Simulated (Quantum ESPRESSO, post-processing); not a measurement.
# BaO, rock salt type, strained in the (001) plane, stepped through biaxial strain in the plane, part 2 of 2

Aim: how the results for BaO, rock salt type, strained in the (001) plane change with biaxial strain in the plane.

Quantum ESPRESSO 7.5; plane-wave DFT, PBE, PseudoDojo norm-conserving pseudopotentials.

So far. Step 9 (Variable-cell relaxation, 3 %):  The last row is no step: it is a fresh SCF in the final cell with a new plane-wave basis, +0 meV from the row before.

### 12. Relaxing cell and ions, 4 %

The input, m8.relax.in:

```
&control
  prefix = 'm8.relax'
  outdir = './out'
  pseudo_dir = './pseudo'
  nstep = 40
  forc_conv_thr = 0.001
  calculation = 'vc-relax'
/
&system
  ibrav = 0
  nat = 4
  ntyp = 2
  ecutwfc = 90
  ecutrho = 360
  occupations = 'fixed'
/
&electrons
  conv_thr = 1e-10
  mixing_beta = 0.6
  electron_maxstep = 120
/
&ions
/
&cell
  cell_dofree = 'z'
  press_conv_thr = 0.3
/
ATOMIC_SPECIES
  Ba  137.3270  Ba.dojo-sr-pbe-0.4.1-standard.upf
  O   15.9990  O.dojo-sr-pbe-0.4.1-standard.upf
CELL_PARAMETERS angstrom
  4.11147983480000 0.00000000000000 0.00000000000000
  0.00000000000000 4.11147983480000 0.00000000000000
  0.00000000000000 0.00000000000000 5.59086671700000
ATOMIC_POSITIONS crystal
  Ba  0.000000000000 0.000000000000 0.000000000000
  O   0.500000000000 0.500000000000 0.000000000000
  Ba  0.500000000000 0.500000000000 0.500000000000
  O   0.000000000000 0.000000000000 0.500000000000
K_POINTS automatic
  6 6 6 0 0 0
```

Command:

```
$ OMP_NUM_THREADS=1 mpirun -n 4 pw.x -nk 4 -in m8.relax.in > m8.relax.out
```

Wall time 2.8 min (4 MPI ranks of Arm Neoverse V1, shared host); peak memory 0.49 GiB.

Step by step:

| step | energy less that of the first step (eV) | largest force (eV/Å) | volume (Å³) |
| --- | --- | --- | --- |
| 1 | 0.0000 | 0.0000 | 94.51 |
| 2 | -0.0089 | 0.0000 | 94.01 |
| 3 | -0.0165 | 0.0000 | 93.46 |
| 4 | -0.0236 | 0.0000 | 92.63 |
| 5 | -0.0250 | 0.0000 | 92.02 |
| 6 | -0.0250 | 0.0000 | 92.08 |
| 7 | -0.0250 | 0.0000 | 92.08 |

| conventional cell, symmetrised | before | after | change |
| --- | --- | --- | --- |
| a (Å) | 4.111 | 4.111 | +0.0 % |
| b (Å) | 4.111 | 4.111 | +0.0 % |
| c (Å) | 5.591 | 5.447 | -2.6 % |
| volume (Å³/atom) | 23.63 | 23.02 | -2.6 % |

 The last row is no step: it is a fresh SCF in the final cell with a new plane-wave basis, +0 meV from the row before.

This step gave:

```
free energy                    : -2434.2545 eV
valence top, on the run's zero : 7.876 eV
```

### 13. SCF with pw.x, 4 %

The input, m8.scf.in:

```
&control
  prefix = 'm8.scf'
  outdir = './out'
  pseudo_dir = './pseudo'
  calculation = 'scf'
  tprnfor = .true.
/
&system
  ibrav = 0
  nat = 4
  ntyp = 2
  ecutwfc = 72
  ecutrho = 288
  occupations = 'fixed'
  nbnd = 20
/
&electrons
  conv_thr = 1e-09
  mixing_beta = 0.6
  electron_maxstep = 120
/
ATOMIC_SPECIES
  Ba  137.3270  Ba.dojo-sr-pbe-0.4.1-standard.upf
  O   15.9990  O.dojo-sr-pbe-0.4.1-standard.upf
CELL_PARAMETERS angstrom
  4.11147983500000 0.00000000000000 0.00000000000000
  0.00000000000000 4.11147983500000 0.00000000000000
  0.00000000000000 0.00000000000000 5.44738502300000
ATOMIC_POSITIONS crystal
  Ba  0.000000000000 0.000000000000 0.000000000000
  O   0.500000000000 0.500000000000 0.000000000000
  Ba  0.500000000000 0.500000000000 0.500000000000
  O   0.000000000000 0.000000000000 0.500000000000
K_POINTS automatic
  6 6 6 0 0 0
```

Command:

```
$ OMP_NUM_THREADS=1 mpirun -n 4 pw.x -nk 4 -in m8.scf.in > m8.scf.out
```

Wall time 28 s (4 MPI ranks); peak memory 0.4 GiB; 1.8 min of CPU time.

This step gave:

* free energy: -2434.2362 eV
* valence top, on the run's zero: 7.875 eV
* conduction bottom, on the run's zero: 9.743 eV
* gap by band count: 1.868 eV

### 14. Complex band structure, 4 %

The input, m8.cbs.in:

```
&inputcond
  outdir = './out'
  prefixl = 'm8.scf'
  band_file = 'm8.cbs'
  ikind = 0
  ewind = 4.0
  epsproj = 1e-05
  nz1 = 7
  energy0 = 4.5
  denergy = -0.1
/
3
  0.00000000 0.00000000 1.00000000
  0.50000000 0.00000000 1.00000000
  0.50000000 0.50000000 1.00000000
56
```

Command:

```
$ OMP_NUM_THREADS=1 mpirun -n 4 pwcond.x -in m8.cbs.in > m8.cbs.out
```

The job ended after 2.6 min (4 MPI ranks; peak memory 0.25 GiB; 10 min of CPU time).

K across = (0, 0) in the cell's reciprocal vectors; values within 0.0025 1/Å of each other count once, columns are sorted by size at each energy, a dash where no further value was kept. Table of Im kz of the slowest decaying states by energy, zero at the highest filled level of the SCF mesh:

| energy (eV) | decay 1 (Å⁻¹) | decay 2 (Å⁻¹) | decay 3 (Å⁻¹) |
| --- | --- | --- | --- |
| -1.00 | 0.528 | 0.919 | 1.17 |
| -0.70 | 0.356 | 0.871 | 1.14 |
| -0.50 | 0.113 | 0.837 | 1.11 |
| -0.20 | 0.052 | 0.292 | 0.386 |
| 0.00 | 0.127 | 0.421 | 0.462 |
| 0.30 | 0.162 | 0.179 | 0.471 |
| 0.60 | 0.21 | 0.222 | 0.49 |
| 0.80 | 0.224 | 0.25 | 0.495 |
| 1.10 | 0.237 | 0.283 | 0.482 |
| 1.40 | 0.244 | 0.307 | 0.378 |
| 1.60 | 0.244 | 0.286 | 0.32 |
| 1.90 | 0.238 | 0.336 | 0.468 |
| 2.10 | 0.228 | 0.344 | 0.456 |
| 2.40 | 0.2 | 0.353 | 0.435 |
| 2.70 | 0.141 | 0.36 | 0.408 |
| 2.90 | 0.023 | 0.362 | 0.388 |
| 3.20 | 0.352 | 0.364 | 0.515 |
| 3.50 | 0.309 | 0.362 | 0.473 |
| 3.70 | 0.274 | 0.36 | 0.45 |
| 4.00 | 0.207 | 0.353 | 0.421 |
| 4.20 | 0.142 | 0.346 | 0.404 |
| 4.50 | 0.332 | 0.382 | 0.745 |

### 15. The series side by side

The series in one table, energies over the lowest:

| biaxial strain in the plane | energy (eV) | gap on the mesh (eV) | peak of the slowest decay at Γ (1/Å) | energy of that peak over the valence top (eV) | peak of the slowest decay at (1/2, 0) (1/Å) | peak of the slowest decay at (1/2, 1/2) (1/Å) |
| --- | --- | --- | --- | --- | --- | --- |
| -4 % | 0.1371 | 1.725 | 0.254 | 0.9 | - | 0.306 |
| -3 % | 0.0735 | 1.823 | 0.254 | 1.1 | - | 0.299 |
| -2 % | 0.0311 | 1.917 | 0.254 | 1.3 | - | 0.293 |
| -1 % | 0.0073 | 2.01 | 0.253 | 1.4 | - | 0.289 |
| 0 % | 0.0000 | 2.101 | 0.252 | 1.5 | - | 0.285 |
| 1 % | 0.0068 | 2.038 | 0.251 | 1.5 | - | 0.283 |
| 2 % | 0.0260 | 1.977 | 0.249 | 1.5 | - | 0.281 |
| 3 % | 0.0561 | 1.921 | 0.247 | 1.5 | 0.349 | 0.277 |
| 4 % | 0.0956 | 1.868 | 0.244 | 1.4 | 0.35 | 0.275 |

### 16. By hand

Within ±2 % E = 71.5 eV × ε². With E = V M ε² for equal strain along both axes, M = 71.5/87.38 Å³ × 160.2 = 131 GPa.

### 17. What came out

```yaml
gap_on_the_mesh_at_minus_4_and_at_4: 1.72, 1.87 eV
peak_of_the_slowest_decay_at_gamma_at_minus_4_and_at_4: 0.25, 0.24 1/Å
energy_of_that_peak_over_the_valence_top_at_minus_4_and_at_4: 0.90, 1.40 eV
biaxial_modulus_with_c_free: 131 GPa
```

In words: The series holds 9 members; biaxial modulus, with c free: 131 GPa (PBE, PseudoDojo norm-conserving). From -4 % to 4 % the gap on the mesh goes from 1.72 to 1.87 eV by way of 2.10 at 0 %. Strain of either sign splits the degenerate band edges, which is one way to get a peak at zero. From -4 % to 4 % the peak of the slowest decay at Γ falls from 0.25 to 0.24 1/Å. From -4 % to 4 % the energy of that peak over the valence top goes from 0.90 to 1.40 eV by way of 1.50 at 0 %. Atoms keep their symmetric sites, so polar or tilted distortions are left out; semilocal gaps and decay constants are too small; no spin-orbit coupling; three points across.

[Logs are printed without paths, hosts, clocks, repeated set-up lines and the standing remarks that a program may print on its own settings, such as how far it seeks lower states.]

[Hosts, paths, dates, database ids (printed as entryN), source tags and the programs' standing remarks are cut or masked in the printed files.]

[Maps of the electrostatic potential energy from the unnamed code leave out the sawtooth potential of an applied field or a dipole correction, so their vacuum need not be flat; planar profiles and work functions include it.]
